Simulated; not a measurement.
# Changed inputs in constrained RPA: MnTlF3 (cubic perovskite) (Pm-3m), part 2 of 2

Wanted: the sensitivity and cost of U and J for MnTlF3 (cubic perovskite) (Pm-3m).

Constrained RPA on LDA, plane waves, PAW.

So far. Step 4 (Changed: 2×2×2 mesh): On the Mn d shell, screening brings the on-site interaction from 19.3 eV down to U = 5.24 eV. Step 6 (Changed: accuracy high): On the Mn d shell, screening brings the on-site interaction from 19.5 eV down to U = 5.58 eV.

The structure was built from a prototype and need not be the compound's stable phase.

**8. Changed: volume +3 %**

The cell differs from the one that the last finished run ended in (a 3.950 → 3.989 Å, b 3.950 → 3.989 Å, c 3.950 → 3.989 Å).

File input.yaml:

```yaml
crystal:
  lattice:
    - [0.0, -3.9890570612, 0.0]
    - [0.0, 0.0, 3.9890570612]
    - [-3.9890570612, 0.0, 0.0]
  atoms:
    - { symbol: Tl, position: [0.0, 0.0, 0.0] }
    - { symbol: Mn, position: [0.5, 0.5, 0.5] }
    - { symbol: F, position: [0.5, 0.5, 0.0] }
    - { symbol: F, position: [0.5, 0.0, 0.5] }
    - { symbol: F, position: [0.0, 0.5, 0.5] }
kpoints:
  mp_grid: { grid: [6, 6, 6] }
hamiltonian:
  xc: lda
scf:
  occupations: { method: gaussian, width: 0.08 }
  n_extra_bands: 19
  max_iter: 150
  lower_state_search: "off"
output:
  crpa:
    kmesh: [4, 4, 4]
    target_bands: [v3, c2]
    projections: [{ species: Mn, l: d, shell: 3 }]
  local_orbitals:
    kmesh: [8, 8, 8]
    orbitals: [{ species: Mn, l: d, shell: 3 }]
    window: { bands: [v3, c2] }
    seedname: lo
```

On the command line:

```
> dft run input.yaml --threads 4 --pin off --max-ram 9216MiB --backend cpu --events-out ev --progress --plain --runs-dir out
```

Numbers of over 12 decimals in the logs are rounded to 6 here.

The program printed:

```text
[...]
Crystal: 5 atoms, lattice volume = 63.476 Å³
Basis set: ecut = 420 eV, 1237 PW (Γ)
Bands: 44, of which v1, the nominal top of the filled ones, is band 25 counted from 1 (24 counted from 0)
Symmetry: 48 space group operations
[...]
k-points: 20 of 216
[...]
χ-basis size per q: N_G = 208..251
[...]
screened: U = 5.6205 eV, U' = 4.5587 eV, J = 0.5231 eV
      screened d-shell averages: U_bar = F0 = 4.7711 eV, J_bar = 0.7354 eV
      screened, to within: U = 1.7e-2 eV, U' = 1.7e-2 eV, J = 1.3e-3 eV
      screened d-shell averages, to within: U_bar = 1.5e-2 eV, J_bar = 1.8e-3 eV
      bare: V = 19.6143 eV, V' = 18.2538 eV, J = 0.6580 eV
      bare d-shell averages: V_bar = F0 = 18.5259 eV, J_bar = 0.9302 eV
[...]
[key lines of the parts left out:]
SCF converged after 8 iterations
Free energy (F): -17368.437135 eV
Fermi energy:    10.785612 eV
```

Run time: 54 s. Hardware: 4 threads of Intel Xeon Platinum 8259CL at 2.50GHz (Skylake/Cascade Lake), shared host; peak memory 0.69 GiB.

This step gave:

```
U                                                 : 5.620 eV
U prime (inter-orbital)                           : 4.559 eV
J                                                 : 0.5231 eV
bare V                                            : 19.61 eV
bare J                                            : 0.6580 eV
stated bound on U                                 : 0.01621 eV
U over bare V                                     : 0.2865
electrons in the window                           : 5.000
head of the constrained inverse dielectric matrix : 0.2596
least eigenvalue of the projection's overlap      : 0.3996
target functions                                  : 5
bands in the sums                                 : 54
r.m.s. miss of the model bands                    : 0.001339 eV
width of the target bands                         : 2.893 eV
weight of the projected orbitals in the window    : 0.8753
```

On the Mn d shell, screening brings the on-site interaction from 19.6 eV down to U = 5.62 eV.

**9. Changed: volume -3 %**

The cell differs from the one that the last finished run ended in (a 3.989 → 3.910 Å, b 3.989 → 3.910 Å, c 3.989 → 3.910 Å).

input.yaml: that of step 8 with these lines changed.

```diff
@@ -2,5 +2,5 @@
   lattice:
-    - [0.0, -3.9890570612, 0.0]
-    - [0.0, 0.0, 3.9890570612]
-    - [-3.9890570612, 0.0, 0.0]
+    - [0.0, -3.9100449661, 0.0]
+    - [0.0, 0.0, 3.9100449661]
+    - [-3.9100449661, 0.0, 0.0]
   atoms:
```

The program printed:

```text
[...]
Crystal: 5 atoms, lattice volume = 59.779 Å³
Basis set: ecut = 420 eV, 1189 PW (Γ)
Bands: 44, of which v1, the nominal top of the filled ones, is band 25 counted from 1 (24 counted from 0)
Symmetry: 48 space group operations
[...]
k-points: 20 of 216
[...]
χ-basis size per q: N_G = 203..228
[...]
screened: U = 5.5324 eV, U' = 4.4864 eV, J = 0.5116 eV
      screened d-shell averages: U_bar = F0 = 4.6956 eV, J_bar = 0.7208 eV
      screened, to within: U = 1.6e-2 eV, U' = 1.6e-2 eV, J = 1.3e-3 eV
      screened d-shell averages, to within: U_bar = 1.4e-2 eV, J_bar = 1.8e-3 eV
      bare: V = 19.3602 eV, V' = 18.0129 eV, J = 0.6463 eV
      bare d-shell averages: V_bar = F0 = 18.2823 eV, J_bar = 0.9158 eV
[...]
[key lines of the parts left out:]
SCF converged after 7 iterations
Free energy (F): -17368.433247 eV
Fermi energy:    11.861096 eV
```

It took 53 s on 4 threads; peak memory 0.67 GiB.

This step gave:

```
U                                                 : 5.532 eV
U prime (inter-orbital)                           : 4.486 eV
J                                                 : 0.5116 eV
bare V                                            : 19.36 eV
bare J                                            : 0.6463 eV
stated bound on U                                 : 0.01536 eV
U over bare V                                     : 0.2858
electrons in the window                           : 5.000
head of the constrained inverse dielectric matrix : 0.2505
least eigenvalue of the projection's overlap      : 0.3452
target functions                                  : 5
bands in the sums                                 : 54
r.m.s. miss of the model bands                    : 0.002147 eV
width of the target bands                         : 3.231 eV
weight of the projected orbitals in the window    : 0.8658
```

On the Mn d shell, screening brings the on-site interaction from 19.4 eV down to U = 5.53 eV.

**10. Side by side**

Times are wall times on 4 threads of Intel Xeon Platinum 8259CL at 2.50GHz (Skylake/Cascade Lake), shared host, good to a factor of about two.

| run | bare V (eV) | U (eV) | J (eV) | bound on U (eV) | width (eV) | time |
| --- | --- | --- | --- | --- | --- | --- |
| target window | 19.50 | 5.578 | 0.518 | 0.0157 | 3.05 | 63 s |
| 6×6×6 mesh | 19.64 | 5.616 | 0.525 | 0.0167 | 3.05 | 5.4 min |
| 2×2×2 mesh | 19.34 | 5.245 | 0.495 | 0.0110 | 3.05 | 9.6 s |
| accuracy high | 19.50 | 5.582 | 0.518 | 0.0006 | 3.05 | 96 s |
| volume +3 % | 19.61 | 5.620 | 0.523 | 0.0162 | 2.89 | 54 s |
| volume -3 % | 19.36 | 5.532 | 0.512 | 0.0154 | 3.23 | 53 s |

**11. What came out**

| Quantity | Value |
| --- | --- |
| target window | U 5.58 eV, J 0.52 eV |
| 6×6×6 mesh | U 5.62 eV, J 0.53 eV |
| 2×2×2 mesh | U 5.24 eV, J 0.50 eV |
| accuracy high | U 5.58 eV, J 0.52 eV |
| volume +3 % | U 5.62 eV, J 0.52 eV |
| volume -3 % | U 5.53 eV, J 0.51 eV |

6×6×6 mesh moves U by +0.04 eV at 5.1 times the time. 2×2×2 mesh moves U by −0.33 eV at 0.15 times the time. Accuracy high moves U by +0.003 eV (within the solver's bounds, for the mean over orbitals). Volume +3 % moves U by +0.04 eV. Volume -3 % moves U by −0.05 eV. The printed bound covers the solver alone, not the mesh. The parent state is non-magnetic and the interaction static (zero frequency); U depends on the window and the orbitals, so it belongs to this model alone. Spin-orbit coupling, which is strong for atoms this heavy, is left out.

[Paths, hosts, dates, memory and timing lines, banners, echoed tables and standing remarks are left out of the program output.]

[Logs are printed without paths, hosts, clocks, repeated set-up lines and the standing remarks that a program may print on its own settings, such as how far it seeks lower states.]

[Runs of the session that timed out or met a known fault of the program may be left out.]

[Hosts, paths, dates, database ids (printed as entryN), source tags and the programs' standing remarks are cut or masked in the printed files.]
